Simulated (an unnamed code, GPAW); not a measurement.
**Work function of a 13-layer slab of Ta(111) at several levels**

How far do functional and basis move the work function of a 13-layer slab of Ta(111)?

Program: GPAW 26.7.0 and the unnamed code. Level of theory: unnamed-code plane waves; slab in vacuum with a dipole correction, relaxation, in the first sound run; inputs show where later runs differ. Results are calculated unless marked as measured.

## Step 1: The starting structure

The cell holds 13 atoms: 13 Ta. Its edges and angles: a = 4.681 Å, b = 4.681 Å, c = 29.466 Å, α = 90.0°, β = 90.0°, γ = 60.0°. Vacuum lies along c.

## Step 2: Relaxation

Forces are removed first; all later runs use this geometry. The lowest 6 atoms are held at bulk positions and keep their forces.

input.yaml

```yaml
crystal:
  lattice:
    - [4.6810468915, 0.0, 0.0]
    - [2.3405234457, 4.0539055243, 0.0]
    - [0.0, 0.0, 29.4661763461]
  atoms:
    - { symbol: Ta, position: [0.0, 0.0, 0.3054349466] }
    - { symbol: Ta, position: [0.3333333333, 0.3333333333, 0.3378624555] }
    - { symbol: Ta, position: [0.6666666667, 0.6666666667, 0.3702899644] }
    - { symbol: Ta, position: [0.0, 0.0, 0.4027174733] }
    - { symbol: Ta, position: [0.3333333333, 0.3333333333, 0.4351449822] }
    - { symbol: Ta, position: [0.6666666667, 0.6666666667, 0.4675724911] }
    - { symbol: Ta, position: [0.0, 0.0, 0.5] }
    - { symbol: Ta, position: [0.3333333333, 0.3333333333, 0.5324275089] }
    - { symbol: Ta, position: [0.6666666667, 0.6666666667, 0.5648550178] }
    - { symbol: Ta, position: [0.0, 0.0, 0.5972825267] }
    - { symbol: Ta, position: [0.3333333333, 0.3333333333, 0.6297100356] }
    - { symbol: Ta, position: [0.6666666667, 0.6666666667, 0.6621375445] }
    - { symbol: Ta, position: [0.0, 0.0, 0.6945650534] }
kpoints:
  mp_grid: { grid: [8, 8, 1] }
hamiltonian:
  xc: pbe
scf:
  occupations: { method: fermi_dirac, width: 0.1 }
efield:
  axis: 3
  dipole_correction: true
  ramp_width: 0.05
relax:
  f_tol: 0.02
  max_steps: 60
  constraints: [{ sites: [0, 1, 2, 3, 4, 5] }]
output:
  write_potential: true
  write_density: true
  volumetric_format: npy
```

Launch:

```bash
> dft run input.yaml --threads 4 --pin off --max-ram 8192MiB --backend cpu --events-out ev --progress --plain --runs-dir out
```

Numbers of over 12 decimals in the logs are rounded to 6 here.

Log:

```text
Engine: dft, aarch64-unknown-linux-gnu
Pseudopotentials: kind: paw
Pseudopotential: Ta, paw, valence charge 13, recommended cutoff 420 eV (normal), Ta.paw
Functional definition: PBE
  parameter kappa = 0.804
  parameter beta = 0.066725
  exchange = pbe_x(kappa = kappa, mu = beta*pi^2/3)
  correlation = pbe_c(beta = beta)
Crystal: 13 atoms, lattice volume = 559.166 Å³
Basis set: ecut = 420 eV, 10953 PW (Γ), exchange–correlation on 64×64×400 points (8 copies of the dense FFT grid, shifted against one another)
Bands: 102, of which v1, the nominal top of the filled ones, is band 85 counted from 1 (84 counted from 0)
Symmetry: 6 space group operations
k-points: 10 of 64 (time reversal used)
Non-local potential: Ta, projectors of the file, l = 0: 3, l = 1: 2, l = 2: 2, l = 3: 1
PAW form: soft (Blöchl's): semilocal exchange-correlation on the pseudo side does not see the compensation charge
PAW one-centre angular grid: Ta, 590 points (default); XC on 64 Gauss nodes
Initial density: superposition of atomic densities (neutral atoms: chi_scale 0, normalization atom), corrected by the library's trained network
Initial wavefunctions: pseudopotential atomic-orbital guess
Functional: x = pbe(κ = 0.804, μ = 0.219515), c = pbe(β = 0.066725)
SCF iter   1: F=—  HF=-129112.342703 eV  |F-HF|=—  |Δ(HF+E_count)|=         —  Δρ=5.35e-3  dr2=4.70e0  ethr=1.77e-3  p=0.000 e·Å  D=3.78e-14 V/Å  ΔV_dip=-0.00 eV  dr2_dipole=2.05e-6  V_vac-E_F(+/−)=3.97/3.97 eV  ⟨swp⟩=10.5  Hψ=5132  notcnv=0
efield: sawtooth ramp at fractional position 0.9750 (placed from the atoms, in the widest stretch of the axis that holds none; the zero of the levels goes with the place), width 0.0500; the density the first Hamiltonian is built on has a dipole p = 0.000 e·Å; the dipole correction subtracts the counter field D = 3.78e-14 V/Å, which shifts the + side's vacuum level by -0.00 eV against the − side's; the planar-averaged density in the ramp window peaks in size at 1.2e-5 e/Å³
preconditioner: auto → LDOS  [metal: Δε(μ)=0.026 eV  Ē_g=3.572 eV  σ=0.100 eV  W_gap=0.07  n_scr=110 (ndim 8)  ℏωp=12.7 eV  f_vac=0.500  D(μ)=18.73/eV (n_scr^D=124)  β→1.0]
SCF iter   2: F=—  HF=-129112.246638 eV  |F-HF|=—  |Δ(HF+E_count)|=   9.61e-2  Δρ=1.54e-3  dr2=2.15e-2  ethr=1.77e-3  p=-0.000 e·Å  D=-1.39e-5 V/Å  ΔV_dip=0.00 eV  dr2_dipole=1.40e-6  V_vac-E_F(+/−)=3.59/3.59 eV  ⟨swp⟩=1.8  Hψ=1210  notcnv=0
SCF iter   3: F=—  HF=-129112.249011 eV  |F-HF|=—  |Δ(HF+E_count)|=   2.37e-3  Δρ=5.70e-4  dr2=9.39e-3  ethr=1.27e-5  p=-0.000 e·Å  D=-5.68e-6 V/Å  ΔV_dip=0.00 eV  dr2_dipole=1.17e-7  V_vac-E_F(+/−)=3.57/3.57 eV  ⟨swp⟩=2.7  Hψ=1848  notcnv=0
SCF iter   4: F=—  HF=-129112.248717 eV  |F-HF|=—  |Δ(HF+E_count)|=   2.94e-4  Δρ=1.85e-4  dr2=9.07e-4  ethr=5.55e-6  p=-0.000 e·Å  D=-3.56e-6 V/Å  ΔV_dip=0.00 eV  dr2_dipole=7.61e-9  V_vac-E_F(+/−)=3.53/3.53 eV  ⟨swp⟩=2.0  Hψ=1379  notcnv=0
SCF iter   5: F=—  HF=-129112.248701 eV  |F-HF|=—  |Δ(HF+E_count)|=   1.62e-5  Δρ=5.13e-5  dr2=5.13e-5  ethr=5.37e-7  p=-0.000 e·Å  D=-1.98e-6 V/Å  ΔV_dip=0.00 eV  dr2_dipole=1.25e-10  V_vac-E_F(+/−)=3.53/3.53 eV  ⟨swp⟩=2.0  Hψ=1399  notcnv=0
SCF iter   6: F=—  HF=-129112.248709 eV  |F-HF|=—  |Δ(HF+E_count)|=   7.83e-6  Δρ=2.34e-5  dr2=1.01e-5  ethr=5.92e-9  p=-0.000 e·Å  D=-6.67e-7 V/Å  ΔV_dip=0.00 eV  dr2_dipole=7.87e-11  V_vac-E_F(+/−)=3.52/3.52 eV  ⟨swp⟩=15.0  Hψ=11084  notcnv=0
SCF iter   7: F=-129112.248708 eV  HF=-129112.248708 eV  |F-HF|=2.04e-7  |Δ(HF+E_count)|=   6.65e-7  Δρ=5.65e-6  dr2=4.47e-7  ethr=5.92e-9  p=-0.000 e·Å  D=-2.29e-7 V/Å  ΔV_dip=0.00 eV  dr2_dipole=4.88e-12  V_vac-E_F(+/−)=3.52/3.52 eV  ⟨swp⟩=12.9  Hψ=9047  notcnv=0
SCF 1 converged in 7 iterations: F = -129112.248708 eV  dr2 = 4.47e-7
  greatest PAW one-centre occupation: 1.000 electrons in one spin orbital (limit 2), on the Ta atom at site 11 (counted from 0), in its partial waves of l = 0
relax step   1: F+E_penalty+E_count = -129112.24870814 eV  Δ(F+E_penalty+E_count) = +0.000e0 eV  max|allowed force component| = 1.977e0 eV/Å  Δτ_max = 0.0000 Å  (7 SCF iters, dr2 threshold 1.00e-5 eV, accepted)
Initial density: handed on by an earlier stage of this run
Initial wavefunctions: those handed on with the density
iter 1 solved again at ethr=2.34e-3 eV; its pass at ethr=3.10e-3 eV (dr2=3.95e0 eV) is discarded
SCF iter   1: F=—  HF=-129112.741486 eV  |F-HF|=—  |Δ(HF+E_count)|=         —  Δρ=8.08e-3  dr2=5.56e0  ethr=2.34e-3  p=0.000 e·Å  D=4.83e-8 V/Å  ΔV_dip=-0.00 eV  dr2_dipole=2.00e0  V_vac-E_F(+/−)=3.54/3.54 eV  ⟨swp⟩=1.0  Hψ=3510  notcnv=0
efield: sawtooth ramp at fractional position 0.9750 (handed on by an earlier solve), width 0.0500; the density the first Hamiltonian is built on has a dipole p = 0.000 e·Å; the dipole correction subtracts the counter field D = 4.83e-8 V/Å, which shifts the + side's vacuum level by -0.00 eV against the − side's; the planar-averaged density in the ramp window peaks in size at 7.0e-7 e/Å³
preconditioner: auto → LDOS  [metal: Δε(μ)=0.012 eV  Ē_g=3.600 eV  σ=0.100 eV  W_gap=0.03  n_scr=110 (ndim 8)  ℏωp=12.7 eV  f_vac=0.508  D(μ)=18.46/eV (n_scr^D=124)  β→1.0]
SCF iter   2: F=—  HF=-129112.652536 eV  |F-HF|=—  |Δ(HF+E_count)|=   8.89e-2  Δρ=4.00e-3  dr2=3.60e-1  ethr=2.34e-3  p=-0.012 e·Å  D=-3.73e-3 V/Å  ΔV_dip=0.11 eV  dr2_dipole=3.86e-2  V_vac-E_F(+/−)=3.61/3.50 eV  ⟨swp⟩=3.5  Hψ=1508  notcnv=0
SCF iter   3: F=—  HF=-129112.617448 eV  |F-HF|=—  |Δ(HF+E_count)|=   3.51e-2  Δρ=1.54e-3  dr2=6.55e-2  ethr=2.13e-4  p=-0.020 e·Å  D=-6.41e-3 V/Å  ΔV_dip=0.19 eV  dr2_dipole=8.93e-3  V_vac-E_F(+/−)=3.70/3.51 eV  ⟨swp⟩=2.4  Hψ=1986  notcnv=0
SCF iter   4: F=—  HF=-129112.609890 eV  |F-HF|=—  |Δ(HF+E_count)|=   7.56e-3  Δρ=3.15e-4  dr2=5.79e-3  ethr=3.88e-5  p=-0.022 e·Å  D=-7.24e-3 V/Å  ΔV_dip=0.21 eV  dr2_dipole=2.64e-3  V_vac-E_F(+/−)=3.72/3.51 eV  ⟨swp⟩=2.2  Hψ=1416  notcnv=0
SCF iter   5: F=—  HF=-129112.610117 eV  |F-HF|=—  |Δ(HF+E_count)|=   2.27e-4  Δρ=1.07e-4  dr2=2.00e-4  ethr=3.43e-6  p=-0.027 e·Å  D=-8.66e-3 V/Å  ΔV_dip=0.26 eV  dr2_dipole=1.94e-5  V_vac-E_F(+/−)=3.76/3.50 eV  ⟨swp⟩=2.0  Hψ=1290  notcnv=0
SCF iter   6: F=-129112.610055 eV  HF=-129112.610143 eV  |F-HF|=8.86e-5  |Δ(HF+E_count)|=   2.60e-5  Δρ=3.98e-5  dr2=8.90e-5  ethr=5.92e-8  p=-0.028 e·Å  D=-9.18e-3 V/Å  ΔV_dip=0.27 eV  dr2_dipole=1.64e-5  V_vac-E_F(+/−)=3.77/3.50 eV  ⟨swp⟩=12.6  Hψ=10825  notcnv=0
SCF 2 converged in 6 iterations: F = -129112.610055 eV  dr2 = 8.90e-5
[...]
SCF iter   5: F=—  HF=-129112.630524 eV  |F-HF|=—  |Δ(HF+E_count)|=   6.09e-6  Δρ=5.41e-5  dr2=5.88e-5  ethr=2.64e-7  p=-0.038 e·Å  D=-1.23e-2 V/Å  ΔV_dip=0.36 eV  dr2_dipole=1.33e-7  V_vac-E_F(+/−)=3.86/3.50 eV  ⟨swp⟩=2.4  Hψ=1805  notcnv=0
SCF iter   6: F=-129112.630523 eV  HF=-129112.630525 eV  |F-HF|=2.48e-6  |Δ(HF+E_count)|=   8.48e-7  Δρ=1.68e-5  dr2=5.56e-6  ethr=1.16e-8  p=-0.039 e·Å  D=-1.27e-2 V/Å  ΔV_dip=0.37 eV  dr2_dipole=2.10e-7  V_vac-E_F(+/−)=3.87/3.50 eV  ⟨swp⟩=14.7  Hψ=11009  notcnv=0
SCF 3 converged in 6 iterations: F = -129112.630523 eV  dr2 = 5.56e-6
relax step   3: F+E_penalty+E_count = -129112.63052281 eV  Δ(F+E_penalty+E_count) = -2.047e-2 eV  max|allowed force component| = 1.997e-1 eV/Å  Δτ_max = 0.1179 Å  (6 SCF iters, dr2 threshold 1.95e-5 eV, accepted)
[...]
relax step   4: F+E_penalty+E_count = -129112.63812187 eV  Δ(F+E_penalty+E_count) = -7.599e-3 eV  max|allowed force component| = 2.075e-2 eV/Å  Δτ_max = 0.0392 Å  (6 SCF iters, dr2 threshold 3.19e-6 eV, accepted)
SCF iter   1: F=—  HF=-129112.638281 eV  |F-HF|=—  |Δ(HF+E_count)|=         —  Δρ=2.87e-4  dr2=7.32e-3  ethr=2.10e-5  p=-0.038 e·Å  D=-1.22e-2 V/Å  ΔV_dip=0.36 eV  dr2_dipole=1.29e-3  V_vac-E_F(+/−)=3.86/3.50 eV  ⟨swp⟩=2.0  Hψ=1326  notcnv=0
efield: sawtooth ramp at fractional position 0.9750 (handed on by an earlier solve), width 0.0500; the density the first Hamiltonian is built on has a dipole p = -0.038 e·Å; the dipole correction subtracts the counter field D = -1.22e-2 V/Å, which shifts the + side's vacuum level by +0.36 eV against the − side's; the planar-averaged density in the ramp window peaks in size at 1.0e-6 e/Å³
preconditioner: auto → LDOS  [metal: Δε(μ)=0.025 eV  Ē_g=3.612 eV  σ=0.100 eV  W_gap=0.06  n_scr=110 (ndim 8)  ℏωp=12.7 eV  f_vac=0.508  D(μ)=17.80/eV (n_scr^D=124)  β→1.0]
SCF iter   2: F=—  HF=-129112.638162 eV  |F-HF|=—  |Δ(HF+E_count)|=   1.19e-4  Δρ=7.62e-5  dr2=1.20e-4  ethr=4.33e-6  p=-0.038 e·Å  D=-1.23e-2 V/Å  ΔV_dip=0.36 eV  dr2_dipole=9.18e-7  V_vac-E_F(+/−)=3.86/3.50 eV  ⟨swp⟩=1.0  Hψ=1180  notcnv=0
SCF iter   3: F=—  HF=-129112.638159 eV  |F-HF|=—  |Δ(HF+E_count)|=   2.88e-6  Δρ=3.64e-5  dr2=4.59e-5  ethr=7.11e-8  p=-0.038 e·Å  D=-1.22e-2 V/Å  ΔV_dip=0.36 eV  dr2_dipole=2.92e-6  V_vac-E_F(+/−)=3.86/3.50 eV  ⟨swp⟩=2.5  Hψ=1740  notcnv=0
SCF iter   4: F=—  HF=-129112.638173 eV  |F-HF|=—  |Δ(HF+E_count)|=   1.41e-5  Δρ=1.23e-5  dr2=6.64e-6  ethr=2.72e-8  p=-0.038 e·Å  D=-1.21e-2 V/Å  ΔV_dip=0.36 eV  dr2_dipole=2.28e-7  V_vac-E_F(+/−)=3.86/3.50 eV  ⟨swp⟩=1.3  Hψ=1023  notcnv=0
SCF iter   5: F=—  HF=-129112.638173 eV  |F-HF|=—  |Δ(HF+E_count)|=   2.83e-7  Δρ=2.60e-6  dr2=2.25e-7  ethr=3.93e-9  p=-0.037 e·Å  D=-1.21e-2 V/Å  ΔV_dip=0.36 eV  dr2_dipole=1.63e-8  V_vac-E_F(+/−)=3.86/3.50 eV  ⟨swp⟩=1.8  Hψ=1102  notcnv=0
SCF iter   6: F=-129112.638173 eV  HF=-129112.638173 eV  |F-HF|=5.84e-9  |Δ(HF+E_count)|=   1.01e-7  Δρ=8.65e-7  dr2=1.47e-8  ethr=5.92e-11  p=-0.037 e·Å  D=-1.21e-2 V/Å  ΔV_dip=0.36 eV  dr2_dipole=1.15e-10  V_vac-E_F(+/−)=3.86/3.50 eV  ⟨swp⟩=12.0  Hψ=8251  notcnv=0
SCF 5 converged in 6 iterations: F = -129112.638173 eV  dr2 = 1.47e-8
relax step   5: F+E_penalty+E_count = -129112.63817346 eV  Δ(F+E_penalty+E_count) = -5.159e-5 eV  max|allowed force component| = 5.350e-3 eV/Å  Δτ_max = 0.0044 Å  (6 SCF iters, accepted)
NSCF: frozen V_eff on 10 k-points
the band table was solved once a step of the walk had ended and its energy, with any forces and stress, was formed, with the checks that follow a solve (5064 applications of the Hamiltonian). They found nothing against the state; the energy, forces and stress were not computed again (output.eigenvalues in the input reference)
WARN: The output density's exchange-correlation potential varies sharply where the density is thin. Do not read a vacuum level from v_tot or v_xc, or from such a field of the output density. On a cell that repeats whose density bears no net charge and no dipole along the vacuum's axis use v_es (v_loc + v_h of the components); under efield.dipole_correction with no amplitude use v_es + v_field, which holds any externa [...]
SCF converged after 6 iterations
Free energy (F): -129112.638173 eV
Harris-Foulkes:  -129112.638173 eV  (|F-HF|=5.84e-9)
Internal energy: -129112.055745 eV  (E = F + TS)
E sigma→0 (E₀):  -129112.346959 eV
Entropy (-TS):   -0.582429 eV (-44.802 meV/atom)
Fermi energy:    5.795568 eV
Dipole field:    D = -0.012101 V/Å  (p = -0.037393 e·Å, saw-weighted, corrected)
Work function:   Φ+ = 3.8554 eV   Φ− = 3.4989 eV
Levels:          The Fermi level and band energies are counted from a zero that moves with the ramp; work functions are not
--- Per-component energies (eV) ---
  E_band       = -3534.106695
  E_kinetic    = 4742.763212
  E_local      = -232646.549534  (includes V_loc(G=0)·N_el)
  E_nonlocal   = 195.115006
  E_hartree    = 114140.141951
  E_xc         = -2829.994735
  E_vxc        = -2639.297559  (∫ρ·V_xc dr)
  E_paw        = -109154.967218  (= ΣΔE_a)
  E_vpaw       = -1466.371728  (= ΣTr[D̂ρ^β])
  E_aug_tail   = 0.001871  (compensation charges beyond the density's cutoff)
  E_efield     = 0.000226  (sawtooth field / dipole correction)
  E_vefield    = -0.023664  (∫n·V_field dr)
  E_ewald      = 96441.433475
  E_smearing   = -0.582429  (= −TS)
  E_closure    = 0.000000  (closes the sum)
  Σ components = -129112.638173   (vs F -129112.638173, Δ=0.00e0)
--- Forces (eV/Å), atoms counted from 1 ---
  atom   1  Ta     0.00000000    -0.00000000     1.96429230
  atom   2  Ta    -0.00000000     0.00000000     0.21249881
  atom   3  Ta    -0.00000000     0.00000000    -1.30844570
  atom   4  Ta    -0.00000000     0.00000000    -0.68123440
  atom   5  Ta    -0.00000000     0.00000000    -0.21056210
  atom   6  Ta    -0.00000000    -0.00000000     0.02719721
  atom   7  Ta     0.00000000     0.00000000    -0.00008123
  atom   8  Ta     0.00000000    -0.00000000     0.00019991
  atom   9  Ta    -0.00000000    -0.00000000     0.00167257
  atom  10  Ta    -0.00000000     0.00000000    -0.00535009
  atom  11  Ta     0.00000000     0.00000000    -0.00450677
  atom  12  Ta     0.00000000     0.00000000     0.00042879
  atom  13  Ta    -0.00000000     0.00000000     0.00387174
  max |Σ_I F_I| component: 1.90e-5 eV/Å
--- Band table (eV; the first three rows and the last of 10) ---
  k-point 0: bands = [... 81 lower, 5.1986, 5.4889, 5.4889, 5.5794, 5.8411, 5.9612, 5.9612, 6.2403, ... 13 higher]
  k-point 1: bands = [... 81 lower, 5.3609, 5.5651, 5.5874, 5.7759, 5.9300, 5.9738, 6.1055, 6.2891, ... 13 higher]
  k-point 2: bands = [... 81 lower, 5.6498, 5.7849, 5.8219, 5.9147, 6.0257, 6.0902, 6.3132, 6.3613, ... 13 higher]
  k-point 9: bands = [... 81 lower, 5.4349, 5.4817, 5.4968, 5.6710, 5.7612, 5.8198, 5.8750, 6.1313, ... 13 higher]
--- Relaxed structure (5 steps of the walk, 5 accepted, 0 SCFs on fresh bases) ---
  F+E_penalty+E_count = -129112.63817346 eV   max|allowed force component| = 5.350e-3 eV/Å
  atoms:
    - { symbol: Ta, position: [0.0, 0.0, 0.3054349466] }
    - { symbol: Ta, position: [0.333333, 0.333333, 0.3378624555] }
    - { symbol: Ta, position: [0.666667, 0.666667, 0.370290] }
    - { symbol: Ta, position: [0.0, 0.0, 0.4027174733] }
    - { symbol: Ta, position: [0.333333, 0.333333, 0.4351449822] }
    - { symbol: Ta, position: [0.666667, 0.666667, 0.467572] }
    - { symbol: Ta, position: [2.445534334857155e-19, -1.2227671674285787e-19, 0.500525] }
    - { symbol: Ta, position: [0.333333, 0.333333, 0.533605] }
    - { symbol: Ta, position: [0.666667, 0.666667, 0.565331] }
    - { symbol: Ta, position: [-4.899700000465917e-19, 2.4498500002329716e-19, 0.596231] }
    - { symbol: Ta, position: [0.333333, 0.333333, 0.634010] }
    - { symbol: Ta, position: [0.666667, 0.666667, 0.660684] }
    - { symbol: Ta, position: [-4.275339423176387e-18, 2.1376697115881958e-18, 0.685389] }
```

Run time: 90 s. Hardware: 4 threads of Arm Neoverse V1, shared host; peak memory 1.5 GiB.

The steps of the relaxation:

```
step  energy less that of the first step (eV)  largest force component (eV/Å)
   1                                   0.0000                          1.9771
   2                                  -0.3613                          0.5589
   3                                  -0.3818                          0.1997
   4                                  -0.3894                          0.0208
   5                                  -0.3895                          0.0053
```

Forces are held to the 6 operations that the run works with; a distortion that breaks them can't arise in this run.

The atoms that moved most (Å):

```
atom     dx     dy      dz  length
Ta13  0.000  0.000  -0.270   0.270
Ta11  0.000  0.000   0.127   0.127
Ta12  0.000  0.000  -0.043   0.043
 Ta8  0.000  0.000   0.035   0.035
Ta10  0.000  0.000  -0.031   0.031
 Ta7  0.000  0.000   0.015   0.015
 Ta9  0.000  0.000   0.014   0.014
```

Final coordinates:

```
Ta
1.0
     4.68105    0.00000    0.00000
     2.34052    4.05391    0.00000
     0.00000    0.00000   29.46618
Ta
13
Direct
  0.00000 0.00000 0.30543
  0.33333 0.33333 0.33786
  0.66667 0.66667 0.37029
  0.00000 0.00000 0.40272
  0.33333 0.33333 0.43514
  0.66667 0.66667 0.46757
  0.00000 0.00000 0.50052
  0.33333 0.33333 0.53361
  0.66667 0.66667 0.56533
  0.00000 0.00000 0.59623
  0.33333 0.33333 0.63401
  0.66667 0.66667 0.66068
  0.00000 0.00000 0.68539
```

This step gave:

```
free energy             : -129112.6382 eV
smearing term TS        : 0.5824 eV
symmetry operations     : 6
upper work function     : 3.855 eV
lower work function     : 3.499 eV
dipole along the normal : -0.03739 e·Å
dipole field            : -0.01210 V/Å
vacuum level above      : 9.651 eV
vacuum level below      : 9.294 eV
```

Table of electrostatic potential energy of an electron (with the applied field's), less the Fermi level, planar mean by z:

```
z (Å)  electrostatic potential energy of an electron (with the applied field's), less the Fermi level, planar mean (eV)
    0                                                                                                              3.68
    1                                                                                                              3.50
    2                                                                                                              3.50
    3                                                                                                              3.50
    4                                                                                                              3.50
    5                                                                                                              3.50
    6                                                                                                              3.47
    7                                                                                                              3.21
    8                                                                                                             0.896
    9                                                                                                             -8.34
   10                                                                                                             -10.1
   11                                                                                                             -10.2
   12                                                                                                             -10.1
   13                                                                                                             -10.0
   14                                                                                                             -9.85
   15                                                                                                             -9.77
   16                                                                                                             -10.1
   17                                                                                                             -10.4
   18                                                                                                             -8.55
   19                                                                                                             -12.0
   20                                                                                                             -11.9
   21                                                                                                            -0.638
   22                                                                                                              3.38
   23                                                                                                              3.80
   24                                                                                                              3.85
   25                                                                                                              3.86
   26                                                                                                              3.86
   27                                                                                                              3.86
   28                                                                                                              3.86
   29                                                                                                              3.79
```

(Part 1 of 3 ends here.)

[Logs are printed without paths, hosts, clocks, repeated set-up lines and the standing remarks that a program may print on its own settings, such as how far it seeks lower states.]

[Hosts, paths, dates, database ids (printed as entryN), source tags and the programs' standing remarks are cut or masked in the printed files.]
